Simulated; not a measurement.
# Simulated STM of W(110)-(rectangular two-atom cell)-Br, hollow site, part 2 of 3

Wanted: filled- and empty-state images of W(110)-(rectangular two-atom cell)-Br, hollow site.

Plane-wave DFT, r2SCAN, built-in PAW (the session's first sound run).

So far, work function, upper face (eV): step 2 (relaxation) 4.07.

**3. Band densities for the images**

This step: plane-wave DFT, r2SCAN, built-in PAW; Tersoff-Hamann images.

In the Tersoff-Hamann model the current follows the density of the states between the Fermi level and the bias, at the tip's place. That density is a faint tail, so the mesh is dense, empty bands are added and converged tightly, and narrow windows give the spectrum.

File input.yaml:

```yaml
crystal:
  lattice:
    - [4.4689148571, 0.0, 0.0]
    - [0.0, 3.16, 0.0]
    - [0.0, 0.0, 26.1450572121]
  atoms:
    - { symbol: W, position: [0.0, 0.0, 0.3251092522] }
    - { symbol: W, position: [0.5, 0.5, 0.3251092522] }
    - { symbol: W, position: [0.0, 0.5, 0.4105731092] }
    - { symbol: W, position: [0.5, 0.0, 0.4105731092] }
    - { symbol: W, position: [0.0039493207, 0.0, 0.4963294419] }
    - { symbol: W, position: [0.5020598942, 0.5, 0.496994065] }
    - { symbol: W, position: [0.018877878, 0.5, 0.5818878576] }
    - { symbol: W, position: [0.4943585545, 0.0, 0.5789864451] }
    - { symbol: Br, position: [0.8193230765, 0.0, 0.6610958654] }
kpoints:
  mp_grid: { grid: [14, 20, 1] }
hamiltonian:
  xc: r2scan
scf:
  occupations: { method: fermi_dirac, width: 0.05 }
  convergence: { dr2_threshold: 1.0e-09 }
  n_extra_bands: 20
efield:
  axis: 3
  dipole_correction: true
  ramp_position: 0.97
  ramp_width: 0.06
output:
  band_densities:
    - { e_range: [-0.2, 0] }
    - { e_range: [-0.7, 0] }
    - { e_range: [-1.5, 0] }
    - { e_range: [0, 0.2] }
    - { e_range: [0, 0.7] }
    - { e_range: [0, 1.5] }
    - { e_range: [-2.0, -1.8] }
    - { e_range: [-1.8, -1.6] }
    - { e_range: [-1.6, -1.4] }
    - { e_range: [-1.4, -1.2] }
    - { e_range: [-1.2, -1.0] }
    - { e_range: [-1.0, -0.8] }
    - { e_range: [-0.8, -0.6] }
    - { e_range: [-0.6, -0.4] }
    - { e_range: [-0.4, -0.2] }
    - { e_range: [0.2, 0.4] }
    - { e_range: [0.4, 0.6] }
    - { e_range: [0.6, 0.8] }
    - { e_range: [0.8, 1.0] }
    - { e_range: [1.0, 1.2] }
    - { e_range: [1.2, 1.4] }
    - { e_range: [1.4, 1.6] }
    - { e_range: [1.6, 1.8] }
    - { e_range: [1.8, 2.0] }
  band_residual_tolerance: 0.0001
  dos: { projected: true, e_range: [-5, 4] }
  write_potential: true
  write_density: true
  volumetric_format: npy
```

Started as:

```console
> dft run input.yaml --threads 4 --pin off --max-ram 6144MiB --backend cpu --events-out ev --progress --plain --runs-dir out
```

Numbers of over 12 decimals in the logs are rounded to 6 here.

The program printed:

```text
[...]
Crystal: 9 atoms, lattice volume = 369.215 Å³
Basis set: ecut = 500 eV, 9309 PW (Γ), exchange–correlation on 144×96×768 points (64 copies of the dense FFT grid, shifted against one another)
Bands: 80, of which v1, the nominal top of the filled ones, is band 60 counted from 1 (59 counted from 0)
Symmetry: 2 space group operations
[...]
k-points: 88 of 280 (time reversal used)
[...]
SCF iter   1: F=—  HF=-85967.024572 eV  |F-HF|=—  |Δ(HF+E_count)|=         —  Δρ=8.09e-3  dr2=2.56e0  dr2_τ=4.11e-1  ethr=1.77e-3  p=0.081 e·Å  D=3.98e-2 V/Å  ΔV_dip=-1.04 eV  dr2_dipole=6.00e-1  V_vac-E_F(+/−)=4.20/5.24 eV  ⟨swp⟩=9.0  Hψ=34224  notcnv=0  defer=303
[...]
SCF iter  14: F=-85967.110097 eV  HF=-85967.110097 eV  |F-HF|=1.02e-9  |Δ(HF+E_count)|=  9.60e-10  Δρ=1.73e-7  dr2=7.44e-10  dr2_τ=1.72e-11  ethr=1.00e-12  p=0.072 e·Å  D=3.55e-2 V/Å  ΔV_dip=-0.93 eV  dr2_dipole=2.25e-10  V_vac-E_F(+/−)=4.10/5.02 eV  ⟨swp⟩=5.1  Hψ=17868  notcnv=0
SCF 1 converged in 14 iterations: F = -85967.110097 eV  dr2 = 7.44e-10
[...]
NSCF: frozen V_eff on 4 k-points
[...]
SCF converged after 14 iterations
an eigenvalue changed by more than its tolerance at an iteration that met the thresholds in force, so the SCF went on 2 times, its first undamped step at iteration 12: the last check found none over its tolerance
Free energy (F): -85967.110097 eV
[...]
Internal energy: -85967.068758 eV  (E = F + TS)
E sigma→0 (E₀):  -85967.089428 eV
Entropy (-TS):   -0.041339 eV (-4.593 meV/atom)
Fermi energy:    5.548898 eV
Dipole field:    D = 0.035504 V/Å  (p = 0.072442 e·Å, saw-weighted, corrected)
Work function:   Φ+ = 4.0963 eV   Φ− = 5.0246 eV
[...]
--- Band table (eV; the first three rows and the last of 88) ---
  k-point 0: bands = [... 56 lower, 4.8137, 5.4481, 5.8827, 6.2560, 6.3327, 6.8159, 6.8399, 7.0811, ... 16 higher]
  k-point 1: bands = [... 56 lower, 4.8654, 5.4080, 5.8220, 6.0803, 6.4333, 6.8917, 6.9517, 7.0661, ... 16 higher]
  k-point 2: bands = [... 56 lower, 4.9060, 5.3692, 5.6042, 5.7880, 6.6253, 6.8413, 7.0826, 7.2799, ... 16 higher]
  k-point 87: bands = [... 56 lower, 5.9593, 6.2834, 6.3017, 7.3963, 7.5526, 7.6059, 7.6740, 7.7938, ... 16 higher]
--- Band densities, each state counted as filled ---
  window                                       electrons  max residual (eV)  cut levels
  e_range: [-0.2, 0]                            1.028571             3.7e-6           0
  e_range: [-0.7, 0]                            3.585714             3.7e-6           0
  e_range: [-1.5, 0]                            8.500000             3.7e-6           0
  e_range: [0, 0.2]                             0.878571             9.5e-6           0
  e_range: [0, 0.7]                             3.942857             4.4e-5           0
  e_range: [0, 1.5]                             9.735714             4.8e-5           0
  e_range: [-2, -1.8]                           1.764286             2.8e-6           0
  e_range: [-1.8, -1.6]                         1.907143             3.0e-6           0
  e_range: [-1.6, -1.4]                         1.842857             2.4e-6           0
  e_range: [-1.4, -1.2]                         1.185714             2.3e-6           0
  e_range: [-1.2, -1]                           1.178571             2.2e-6           0
  e_range: [-1, -0.8]                           1.057143             3.3e-6           0
  e_range: [-0.8, -0.6]                         1.007143             3.0e-6           0
  e_range: [-0.6, -0.4]                         0.957143             3.1e-6           0
  e_range: [-0.4, -0.2]                         1.264286             3.4e-6           0
  e_range: [0.2, 0.4]                           1.207143             1.2e-5           0
  e_range: [0.4, 0.6]                           1.250000             4.4e-5           0
  e_range: [0.6, 0.8]                           1.178571             3.5e-5           0
  e_range: [0.8, 1]                             1.350000             3.2e-5           0
  e_range: [1, 1.2]                             1.278571             3.8e-5           0
  e_range: [1.2, 1.4]                           1.621429             4.8e-5           0
  e_range: [1.4, 1.6]                           1.728571             4.8e-5           0
  e_range: [1.6, 1.8]                           1.835714             4.4e-5           0
  e_range: [1.8, 2]                             1.800000             4.8e-5           0
```

Run time: 10 min. Hardware: 4 threads of Arm Neoverse N1, shared host; peak memory 3.9 GiB.

Reading the cycles: dr2 is the Hartree energy of the density residual (eV), the measure of convergence; HF is the Harris–Foulkes estimate of the energy, which meets the free energy F at convergence.

This step gave:

* energy at zero smearing: -85967.0894 eV
* work function, upper face: 4.096 eV
* work function, lower face: 5.025 eV
* dipole along the normal: 0.07244 e·Å
* decay constant at -0.2 V: 1.211 Å⁻¹
* decay constant at -0.7 V: 1.243 Å⁻¹
* decay constant at -1.5 V: 1.254 Å⁻¹
* decay constant at +0.2 V: 1.225 Å⁻¹
* decay constant at +0.7 V: 1.187 Å⁻¹
* decay constant at +1.5 V: 1.098 Å⁻¹
* step between the vacuum levels: -0.9283 eV

Tip height over the top atom over a1 and a2. Constant current at the density 2.649e-05 e/Å^3, sample bias +0.7 V.

Values in Å, 12 rows by 16 columns, each cell a mean:
```
3.06 2.94 2.81 2.70 2.65 2.68 2.77 2.89 3.01 3.11 3.18 3.22 3.24 3.24 3.21 3.15
3.04 2.93 2.80 2.69 2.63 2.66 2.75 2.87 2.99 3.08 3.16 3.20 3.23 3.22 3.19 3.14
3.02 2.91 2.78 2.67 2.61 2.63 2.71 2.83 2.95 3.05 3.12 3.17 3.20 3.19 3.17 3.11
2.99 2.89 2.76 2.65 2.58 2.59 2.67 2.78 2.90 3.00 3.08 3.13 3.16 3.16 3.14 3.08
2.97 2.87 2.75 2.63 2.56 2.56 2.63 2.73 2.86 2.96 3.04 3.09 3.12 3.13 3.11 3.06
2.96 2.86 2.74 2.62 2.55 2.55 2.61 2.71 2.83 2.94 3.02 3.07 3.11 3.11 3.09 3.05
2.97 2.86 2.74 2.63 2.56 2.55 2.62 2.72 2.84 2.94 3.02 3.08 3.11 3.12 3.10 3.05
2.98 2.88 2.75 2.64 2.57 2.58 2.65 2.76 2.88 2.98 3.06 3.11 3.14 3.14 3.12 3.07
3.01 2.90 2.77 2.66 2.60 2.61 2.69 2.80 2.93 3.02 3.10 3.15 3.18 3.18 3.15 3.10
3.03 2.92 2.79 2.68 2.62 2.64 2.73 2.85 2.97 3.07 3.14 3.19 3.21 3.21 3.18 3.13
3.05 2.94 2.81 2.69 2.64 2.67 2.76 2.88 3.00 3.10 3.17 3.22 3.24 3.23 3.20 3.15
3.06 2.94 2.81 2.70 2.65 2.68 2.78 2.89 3.02 3.11 3.18 3.23 3.25 3.24 3.21 3.15
```
Columns: a1 from 0 to 0.944; rows upwards: a2 from 0 to 0.958.

Tip height over the top atom over a1 and a2. Constant current at the density 7.432e-07 e/Å^3, sample bias +0.7 V.

Ten even steps from '_' (4.31 Å) to '@' (4.64 Å):
```
##++==::......::--++**%%@@@@@@@@@@%%
##++==::......::--++**%%@@@@@@@@@@%%
##++==::......::--++**##%%@@@@@@@@%%
##++==::......::--++**##%%@@@@@@@@%%
**++==::..__....--==**##%%@@@@@@%%%%
**++--::..____..--==++##%%%%@@@@%%##
**++--::..____..::==++**##%%@@%%%%##
**++--::______..::--++**##%%%%%%%%##
**++--::______..::--++**##%%%%%%%%##
**==--..________::--++**##%%%%%%%%##
**==--..________::--==**####%%%%%%##
**==--..________..--==**####%%%%####
**==--..________::--==**####%%%%%%##
**==--..________::--++**##%%%%%%%%##
**++--::______..::--++**##%%%%%%%%##
**++--::______..::--++**##%%%%%%%%##
**++--::..____..::==++**##%%@@%%%%##
**++--::..____..--==++##%%%%@@@@%%##
**++==::..__....--==**##%%@@@@@@%%%%
##++==::......::--++**##%%@@@@@@@@%%
##++==::......::--++**##%%@@@@@@@@%%
##++==::......::--++**%%@@@@@@@@@@%%
##++==::......::--++**%%@@@@@@@@@@%%
##++==::......::==++**%%@@@@@@@@@@%%
```
Columns: a1 from 0 to 0.944; rows upwards: a2 from 0 to 0.958.

Tip height over the top atom over a1 and a2. Constant current at the density 8.688e-05 e/Å^3, sample bias +1.5 V.

Values in Å, 12 rows by 16 columns, each cell a mean:
```
3.06 2.95 2.82 2.70 2.64 2.66 2.75 2.87 3.00 3.09 3.17 3.21 3.24 3.23 3.20 3.15
3.04 2.93 2.81 2.69 2.62 2.64 2.73 2.85 2.98 3.08 3.15 3.20 3.22 3.22 3.19 3.14
3.02 2.91 2.79 2.67 2.60 2.62 2.70 2.82 2.95 3.05 3.12 3.17 3.20 3.19 3.17 3.11
3.00 2.89 2.77 2.65 2.58 2.59 2.67 2.79 2.92 3.01 3.09 3.14 3.17 3.17 3.14 3.09
2.98 2.87 2.75 2.63 2.56 2.56 2.64 2.76 2.88 2.98 3.06 3.11 3.14 3.14 3.12 3.07
2.97 2.86 2.74 2.62 2.55 2.55 2.63 2.74 2.87 2.97 3.05 3.10 3.13 3.13 3.10 3.05
2.97 2.86 2.74 2.62 2.55 2.56 2.63 2.75 2.87 2.97 3.05 3.10 3.13 3.13 3.11 3.06
2.99 2.88 2.76 2.64 2.57 2.57 2.65 2.77 2.90 3.00 3.07 3.13 3.15 3.15 3.13 3.08
3.01 2.90 2.78 2.66 2.59 2.60 2.69 2.80 2.93 3.03 3.11 3.16 3.18 3.18 3.15 3.10
3.03 2.93 2.80 2.68 2.61 2.63 2.72 2.84 2.97 3.06 3.14 3.19 3.21 3.21 3.18 3.13
3.05 2.94 2.82 2.70 2.63 2.65 2.74 2.86 2.99 3.09 3.16 3.21 3.23 3.23 3.20 3.14
3.06 2.95 2.82 2.71 2.64 2.66 2.75 2.87 3.00 3.10 3.17 3.22 3.24 3.24 3.21 3.15
```
Columns: a1 from 0 to 0.944; rows upwards: a2 from 0 to 0.958.

Tip height over the top atom over a1 and a2. Constant current at the density 8.327e-07 e/Å^3, sample bias -1.5 V.

Ten even steps from '0' (4.27 Å) to '9' (4.65 Å):
```
532000135689999987
532000135689999987
532000135689999987
532000135678999987
532000135678999987
532000134678999987
532000134678999986
532000134678999886
531000134678999886
531000134678999886
531000134678999886
531000134678999886
531000134678999886
531000134678999886
531000134678999886
532000134678999886
532000134678999986
532000134678999987
532000135678999987
532000135678999987
532000135689999987
532000135689999987
532000135689999987
532000135689999987
```
Columns: a1 from 0 to 0.944; rows upwards: a2 from 0 to 0.958.

Density over a1 and a2. Constant height 4.5 Å over the top atom, sample bias +1.5 V.

Ten even steps from '_' (2.25 × 1e-6 e/Å³) to '@' (4.24 × 1e-6 e/Å³):
```
++==::..______..::==**##%%@@@@@@%%##
++==::..______..::==++##%%@@@@@@%%##
++==::..______..::==++##%%@@@@@@%%##
++==::..______..::==++##%%@@@@@@%%##
++--::..______..::--++**%%%%@@%%%%**
++--::..______..::--++**##%%%%%%##**
++--::..______..::--==**##%%%%%%##**
++--::..______..::--==**##%%%%%%##**
==--::..________..--==++####%%%%##**
==--::..________..--==++**##%%####**
==--::__________..--==++**##%%####**
==--::__________..--==++**########**
==--::__________..--==++**##%%####**
==--::..________..--==++**##%%####**
==--::..________..--==++####%%%%##**
++--::..______..::--==**##%%%%%%##**
++--::..______..::--==**##%%%%%%##**
++--::..______..::--++**##%%%%%%##**
++--::..______..::--++**%%%%@@%%%%**
++==::..______..::==++##%%@@@@@@%%##
++==::..______..::==++##%%@@@@@@%%##
++==::..______..::==++##%%@@@@@@%%##
++==::..______..::==**##%%@@@@@@%%##
++==::..______..::==**##%%@@@@@@%%##
```
Columns: a1 from 0 to 0.944; rows upwards: a2 from 0 to 0.958.

The local density of states 4 A over the top atom by energy, zero at the Fermi level; values in e/(Å³ eV):

| energy (eV) | mean over the cell | over Br (atom 9) | over W (atom 7) |
| --- | --- | --- | --- |
| -1.90 | 4.3e-7 | 6.3e-7 | 4.1e-7 |
| -1.70 | 6.2e-7 | 9.5e-7 | 6.3e-7 |
| -1.50 | 7.0e-7 | 9.9e-7 | 6.6e-7 |
| -1.30 | 5.2e-7 | 7.5e-7 | 4.6e-7 |
| -1.10 | 7.8e-7 | 9.6e-7 | 7.0e-7 |
| -0.90 | 1.4e-6 | 1.6e-6 | 1.3e-6 |
| -0.70 | 1.8e-6 | 2.2e-6 | 1.8e-6 |
| -0.50 | 2.3e-6 | 3.7e-6 | 2.1e-6 |
| -0.30 | 4.2e-6 | 6.7e-6 | 3.6e-6 |
| -0.10 | 3.1e-6 | 4.7e-6 | 2.8e-6 |
| 0.10 | 2.5e-6 | 4.0e-6 | 2.4e-6 |
| 0.30 | 3.7e-6 | 5.5e-6 | 3.9e-6 |
| 0.50 | 3.8e-6 | 5.9e-6 | 3.7e-6 |
| 0.70 | 4.6e-6 | 6.6e-6 | 5.2e-6 |
| 0.90 | 7.3e-6 | 1.1e-5 | 8.3e-6 |
| 1.10 | 8.6e-6 | 1.3e-5 | 8.5e-6 |
| 1.30 | 7.7e-6 | 9.9e-6 | 7.6e-6 |
| 1.50 | 1.5e-5 | 1.9e-5 | 1.2e-5 |
| 1.70 | 1.5e-5 | 2.0e-5 | 1.4e-5 |
| 1.90 | 1.5e-5 | 1.9e-5 | 1.5e-5 |

States from -0.7 to 0 eV. Planar mean of the window's density against height over the top atom:

```csv
height over the top atom (Å),planar mean of the window's density (e/Å³)
1.50,9.7e-4
1.75,5.4e-4
2.00,2.9e-4
2.25,1.6e-4
2.50,8.6e-5
2.75,4.7e-5
3.00,2.5e-5
3.25,1.3e-5
3.50,7.2e-6
3.75,3.9e-6
4.00,2.1e-6
4.25,1.1e-6
4.50,6.0e-7
4.75,3.2e-7
5.00,1.7e-7
5.25,9.5e-8
5.50,5.1e-8
5.75,2.8e-8
6.00,1.5e-8
6.25,8.2e-9
6.50,4.4e-9
6.75,2.4e-9
7.00,1.3e-9
```

Projected DOS per atom over height of the atomic layer and energy from the Fermi level. Layers: W2 W2 W2 W2 Br from below.

Ten even steps from '0' (0.12 states/eV) to '9' (1.89 states/eV), each cell a mean:
```
44540
69970
66670
75570
55450
55450
44440
43240
42230
31120
41140
41130
51140
93340
74550
55551
66651
57741
36642
23446
33334
45423
```
Columns: height of the atomic layer (Å) from 8.5 to 17.3; rows upwards: energy from the Fermi level (eV) from -4.97 to 3.92.

Band density in the ca plane at fractional y = 0.000, with atoms of W and Br within 0.2 Å of it.

Values in units of 1e-2 Å⁻³, 7 rows by 16 columns, each cell a mean:
```
1.9 0.6 0.1 0.3 0.8 0.9 0.4 0.5 0.4 0.3 0.1 0.0 0.0 0.0 0.0 0.0
0.7 0.3 0.3 0.2 0.4 0.5 0.5 0.6 0.3 0.4 0.2 0.0 0.0 0.0 0.0 0.0
0.6 0.4 0.8 0.5 0.2 0.2 1.6 0.8 0.3 0.3 0.1 0.0 0.0 0.0 0.0 0.0
0.5 0.6 1.0 0.8 0.1 0.2 1.6 1.6 0.6 0.1 0.0 0.0 0.0 0.0 0.0 0.0
0.6 0.3 0.7 0.3 0.2 0.2 0.8 1.5 0.7 0.1 0.0 0.0 0.0 0.0 0.0 0.0
0.9 0.3 0.2 0.2 0.8 0.3 0.1 0.8 0.5 0.1 0.0 0.0 0.0 0.0 0.0 0.0
2.0 0.8 0.1 0.4 1.3 1.0 0.2 0.6 0.2 0.2 0.0 0.0 0.0 0.0 0.0 0.0
```
Columns run along c (16.0 Å, from fractional 0.32 to 0.93 of the cell), rows up along a (4.5 Å). Atoms in or near the plane, at fractional coordinates: W at (0.33, 0.00), W at (0.41, 0.50), W at (0.50, 0.00), W at (0.58, 0.49), Br at (0.66, 0.82).

Band density in the ca plane at fractional y = 0.000, with atoms of W and Br within 0.2 Å of it.

Ten steps, logarithmic in the rise over the least value, from '0' (0.00 Å⁻³) to '9' (0.10 Å⁻³), each cell a mean:
```
89985433456777775566653576554322111111111111
89864444445567765567653660565322111111111111
87655555444456655567754543665322111111111111
87655566544455545678754555665322111111111111
77666677765444346998765555554322111111111111
76667777875443347998887654433221111111111111
77666777875444346789898654322211111111111111
77665667654444444689888653222111111111111111
87655556544456544467787643221111111111111111
88765444444577644346776543221111111111111111
89975433456788764346775443322111111111111111
89985423457887885456664455432221111111111111
```
Columns run along c (16.0 Å, from fractional 0.32 to 0.93 of the cell), rows up along a (4.5 Å). Atoms in or near the plane, at fractional coordinates: W at (0.33, 0.00), W at (0.41, 0.50), W at (0.50, 0.00), W at (0.58, 0.49), Br at (0.66, 0.82).

Band density in the ca plane at fractional y = 0.000, with atoms of W and Br within 0.2 Å of it.

Ten even steps from '0' (0.00 Å⁻³) to '9' (0.21 Å⁻³), each cell a mean:
```
69942100112333331111100122110000000000000000
57521111111123211111100110010000000000000000
43211111111112111112100100110000000000000000
42111123111111111234210111210000000000000000
32212234321100012586421111110000000000000000
32123433541100013686762100000000000000000000
32222333431110012467652100000000000000000000
32211133211111001256443100000000000000000000
43111112110111100113442100000000000000000000
54311111111123100012332100000000000000000000
69831101111234211002221000000000000000000000
77852100112553442001110011100000000000000000
```
Columns run along c (16.0 Å, from fractional 0.32 to 0.93 of the cell), rows up along a (4.5 Å). Atoms in or near the plane, at fractional coordinates: W at (0.33, 0.00), W at (0.41, 0.50), W at (0.50, 0.00), W at (0.58, 0.49), Br at (0.66, 0.82).

By hand: a state at energy E under a flat barrier decays with κ = 0.512 √(barrier in eV) Å⁻¹. For the window at +0.2 V the mean barrier is 4.10 − (+0.10) = 4.00 eV, so κ = 1.02 Å⁻¹ for states at the zone centre; the fit gives 1.22 Å⁻¹. It is larger, as for states with momentum along the surface, which decay faster.

Over the biases and setpoints the corrugation runs from 0.30 to 0.85 Å.

[end of part 2 of 3]

[Logs are printed without paths, hosts, clocks, repeated set-up lines and the standing remarks that a program may print on its own settings, such as how far it seeks lower states.]

[Hosts, paths, dates, database ids (printed as entryN), source tags and the programs' standing remarks are cut or masked in the printed files.]
